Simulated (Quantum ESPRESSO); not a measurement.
# AlGaAs2 ([001] superlattice of 1 + 1 monolayers, cell built by hand): band edges, effective masses and transport, part 4 of 7

Aim: where do the bands of AlGaAs2 ([001] superlattice of 1 + 1 monolayers, cell built by hand) have their extrema, how heavy are electrons and holes, and what Seebeck coefficient follows?

Quantum ESPRESSO 7.5; DFT PBEsol, scalar-relativistic, plane waves, GBRV ultrasoft pseudopotentials.

So far, gap on the ground-state mesh (eV): step 2 (a first look on a coarse mesh) 1.02; step 3 (relaxation) 1.01. The relaxed cell has a = 4.013, c = 5.654 Å (conventional setting).

The structure was built from a prototype and need not be the compound's stable phase.

## (5) Bands over the whole zone

Transport needs the bands over the whole zone. They are solved at fixed density on 14×14×10 points, with empty bands.

Contents of nscf.in:

```
 &control
  verbosity = 'high'
    calculation='nscf',
    prefix='x',
    outdir='./tmp',
    pseudo_dir='./pseudo',
 /
 &system
  nbnd = 26
    ibrav=0,
    nat=4,
    ntyp=3,
    ecutwfc=45.0,
    ecutrho=270.0,
    occupations='fixed',
 /
 &electrons
  diago_full_acc = .true.
  diago_thr_init = 1.0d-9
    conv_thr=1.0d-12,
    mixing_beta=0.7,
    electron_maxstep=100,
 /
ATOMIC_SPECIES
 Ga     69.7230  Ga.upf
 As     74.9216  As.upf
 Al     26.9815  Al.upf
CELL_PARAMETERS angstrom
     4.013382816    0.000000000    0.000000000
     0.000000000    4.013382816    0.000000000
     0.000000000    0.000000000    5.654219999
ATOMIC_POSITIONS crystal
 Ga     0.000000000   0.000000000   0.000000000
 As     0.000000000   0.500000000   0.250420608
 Al     0.500000000   0.500000000   0.500000000
 As     0.500000000   0.000000000   0.749579392
K_POINTS automatic
 14 14 10 0 0 0
```

Launch:

```
$ OMP_NUM_THREADS=1 mpirun -n 4 pw.x -nk 4 -in nscf.in > nscf.out
```

What it wrote:

```text
[banner, memory and clock lines left out]
Program PWSCF v.7.5

     Atomic positions and unit cell read from directory:
     ./tmp/x.save/

     Message from routine setup:
     using ibrav=0 with symmetry is DISCOURAGED, use correct ibrav instead

     G-vector sticks info

     bravais-lattice index     =            0
     lattice parameter (alat)  =       7.5842  a.u.
     unit-cell volume          =     614.5971 (a.u.)^3
     number of atoms/cell      =            4
     number of atomic types    =            3
     number of electrons       =        32.00
     number of Kohn-Sham states=           26
     kinetic-energy cutoff     =      45.0000  Ry
     charge density cutoff     =     270.0000  Ry
     Exchange-correlation= SLA  PW   PSX  PSC
                           (   1   4  10   8   0   0   0)

     celldm(1)=   7.584194  celldm(2)=   0.000000  celldm(3)=   0.000000
     celldm(4)=   0.000000  celldm(5)=   0.000000  celldm(6)=   0.000000

     crystal axes: (cart. coord. in units of alat)
               a(1) = (   1.000000   0.000000   0.000000 )
               a(2) = (   0.000000   1.000000   0.000000 )
               a(3) = (   0.000000   0.000000   1.408841 )

     reciprocal axes: (cart. coord. in units 2 pi/alat)
               b(1) = (  1.000000  0.000000  0.000000 )
               b(2) = (  0.000000  1.000000  0.000000 )
               b(3) = (  0.000000  0.000000  0.709803 )

     PseudoPot. # 1 for Ga read from file:
     ./pseudo/Ga.upf
     Pseudo is Ultrasoft + core correction, Zval = 19.0
     Using radial grid of  871 points,  6 beta functions with:
                l(1) =   0
                l(2) =   0
                l(3) =   1
                l(4) =   1
                l(5) =   2
                l(6) =   2
     Q(r) pseudized with  8 coefficients,  rinner =    1.250   1.250   1.250
                                                       1.250   1.250

     PseudoPot. # 2 for As read from file:
     ./pseudo/As.upf
     Pseudo is Ultrasoft + core correction, Zval =  5.0
     Using radial grid of  875 points,  6 beta functions with:
                l(1) =   0
                l(2) =   0
                l(3) =   1
                l(4) =   1
                l(5) =   2
                l(6) =   2
     Q(r) pseudized with  8 coefficients,  rinner =    1.300   1.300   1.300
                                                       1.300   1.300

     PseudoPot. # 3 for Al read from file:
     ./pseudo/Al.upf
     Pseudo is Ultrasoft + core correction, Zval =  3.0
     Using radial grid of  893 points,  3 beta functions with:
                l(1) =   0
                l(2) =   1
                l(3) =   2
     Q(r) pseudized with  8 coefficients,  rinner =    0.900   0.900   0.900
                                                       0.900   0.900

     atomic species   valence    mass     pseudopotential
     Ga               19.00    69.72300     Ga( 1.00)
     As                5.00    74.92160     As( 1.00)
     Al                3.00    26.98150     Al( 1.00)

      8 Sym. Ops. (no inversion) found

   Cartesian axes

     site n.     atom                  positions (alat units)
         1        Ga     tau(   1) = (   0.0000000   0.0000000   0.0000000  )
         2        As     tau(   2) = (   0.0000000   0.5000000   0.3528029  )
         3        Al     tau(   3) = (   0.5000000   0.5000000   0.7044207  )
         4        As     tau(   4) = (   0.5000000   0.0000000   1.0560385  )

   Crystallographic axes

     site n.     atom                  positions (cryst. coord.)
         1        Ga     tau(   1) = (  0.0000000  0.0000000  0.0000000  )
         2        As     tau(   2) = (  0.0000000  0.5000000  0.2504206  )
         3        Al     tau(   3) = (  0.5000000  0.5000000  0.5000000  )
         4        As     tau(   4) = (  0.5000000  0.0000000  0.7495794  )

     number of k points=   216
                       cart. coord. in units 2pi/alat
        k(    1) = (   0.0000000   0.0000000   0.0000000), wk =   0.0010204
        k(    2) = (   0.0000000   0.0000000   0.0709803), wk =   0.0020408
        k(    3) = (   0.0000000   0.0000000   0.1419606), wk =   0.0020408
        k(    4) = (   0.0000000   0.0000000   0.2129409), wk =   0.0020408
        k(    5) = (   0.0000000   0.0000000   0.2839212), wk =   0.0020408
        k(    6) = (   0.0000000   0.0000000  -0.3549015), wk =   0.0010204
        [...]

                       cryst. coord.
        k(    1) = (   0.0000000   0.0000000   0.0000000), wk =   0.0010204
        k(    2) = (   0.0000000   0.0000000   0.1000000), wk =   0.0020408
        k(    3) = (   0.0000000   0.0000000   0.2000000), wk =   0.0020408
        k(    4) = (   0.0000000   0.0000000   0.3000000), wk =   0.0020408
        k(    5) = (   0.0000000   0.0000000   0.4000000), wk =   0.0020408
        k(    6) = (   0.0000000   0.0000000  -0.5000000), wk =   0.0010204
        [...]

     Dense  grid:    46019 G-vectors     FFT dimensions: (  40,  40,  60)

     Smooth grid:    25041 G-vectors     FFT dimensions: (  36,  36,  45)

     Dynamical RAM for                 wfc:       1.24 MB

     Dynamical RAM for     wfc (w. buffer):       1.24 MB

     Dynamical RAM for           str. fact:       2.11 MB

     Dynamical RAM for           local pot:       0.00 MB

     Dynamical RAM for          nlocal pot:       3.01 MB

     Dynamical RAM for                qrad:       3.96 MB

     Dynamical RAM for          rho,v,vnew:       4.30 MB

     Dynamical RAM for           G-vectors:       2.82 MB

     Dynamical RAM for          h,s,v(r/c):       0.12 MB

     Dynamical RAM for          <psi|beta>:       0.02 MB

     Dynamical RAM for                 psi:       2.49 MB

     Dynamical RAM for                hpsi:       2.49 MB

     Dynamical RAM for                spsi:       2.49 MB

     Dynamical RAM for      wfcinit/wfcrot:       2.50 MB

     Dynamical RAM for           addusdens:      33.53 MB

     The potential is recalculated from file :
     ./tmp/x.save/charge-density

     Starting wfcs are   24 randomized atomic wfcs +    2 random wfcs

     Band Structure Calculation
     Davidson diagonalization with overlap

     Computing kpt #:     1  of    54 on this pool

     Computing kpt #:     2  of    54 on this pool

     Computing kpt #:     3  of    54 on this pool

     Computing kpt #:     4  of    54 on this pool

     Computing kpt #:     5  of    54 on this pool

     Computing kpt #:     6  of    54 on this pool

     Computing kpt #:     7  of    54 on this pool

     Computing kpt #:     8  of    54 on this pool

     Computing kpt #:     9  of    54 on this pool

     Computing kpt #:    10  of    54 on this pool

     Computing kpt #:    11  of    54 on this pool

     Computing kpt #:    12  of    54 on this pool

     Computing kpt #:    13  of    54 on this pool

     Computing kpt #:    14  of    54 on this pool

     Computing kpt #:    15  of    54 on this pool

     Computing kpt #:    16  of    54 on this pool

[...]
Computing kpt #:    47  of    54 on this pool

     Computing kpt #:    48  of    54 on this pool

     Computing kpt #:    49  of    54 on this pool

     Computing kpt #:    50  of    54 on this pool

     Computing kpt #:    51  of    54 on this pool

     Computing kpt #:    52  of    54 on this pool

     Computing kpt #:    53  of    54 on this pool

     Computing kpt #:    54  of    54 on this pool

     ethr =  1.00E-09,  avg # of iterations = 44.7

     End of band structure calculation

          k = 0.0000 0.0000 0.0000 (  3107 PWs)   bands (ev):

   -88.0378 -88.0357 -88.0357  -8.6973  -8.6205  -8.6205  -8.5798  -8.5577
    -6.4008  -4.1570  -0.2263   3.4544   3.4544   5.8645   5.8942   5.8942
     6.8994   7.2896   7.9419   9.8596   9.8658   9.8658  13.8943  15.2465
    15.4635  16.1008

          k = 0.0000 0.0000 0.0710 (  3127 PWs)   bands (ev):

   -88.0382 -88.0357 -88.0357  -8.6978  -8.6206  -8.6206  -8.5797  -8.5577
    -6.3654  -4.2538  -0.0871   3.4925   3.4925   5.4048   5.7827   5.7827
     7.1050   7.5352   8.0702   9.7183  10.0259  10.0259  14.1045  14.9614
    15.2815  15.7691

          k = 0.0000 0.0000 0.1420 (  3131 PWs)   bands (ev):

   -88.0383 -88.0357 -88.0357  -8.6991  -8.6207  -8.6207  -8.5794  -8.5577
    -6.2604  -4.5047   0.2896   3.6057   3.6057   4.6399   5.4971   5.4971
     7.2546   8.0176   8.5313   9.3749  10.4561  10.4561  13.9946  14.7271
    15.0598  15.0598

          k = 0.0000 0.0000 0.2129 (  3131 PWs)   bands (ev):

   -88.0382 -88.0358 -88.0358  -8.7006  -8.6208  -8.6208  -8.5791  -8.5577
    -6.0906  -4.8325   0.8220   3.7909   3.7909   3.8555   5.1284   5.1284
     7.4359   8.4361   8.9131   9.1920  11.0616  11.0616  13.2236  14.2493
    14.2493  14.8678

     [... levels at further points cut ...]
          k =-0.5000-0.5000-0.3549 (  3128 PWs)   bands (ev):

   -88.0380 -88.0359 -88.0359  -8.6780  -8.6780  -8.5946  -8.5792  -8.5630
    -4.1227  -4.1227  -0.5108   0.5709   2.4471   2.6117   2.7954   2.7954
    10.3149  10.3149  10.7027  11.2966  11.4576  11.4576  11.6193  12.1550
    16.1798  17.0345

     highest occupied, lowest unoccupied level (ev):     5.8942    6.8994

     XML data file, pseudopotentials, collected wavefunctions
```

Elapsed: 2.8 min, on 4 MPI ranks of Arm Neoverse N1, shared host; peak memory 0.09 GiB.

Numbers from this step:

```yaml
gap_on_the_band_mesh: 1.005 eV
```

(Continued in part 5 of 7.)

[Launcher and loader lines and one remark on files are left out of these logs.]

[Logs are printed without paths, hosts, clocks, repeated set-up lines and the standing remarks that a program may print on its own settings, such as how far it seeks lower states.]

[Hosts, paths, dates, database ids (printed as entryN), source tags and the programs' standing remarks are cut or masked in the printed files.]
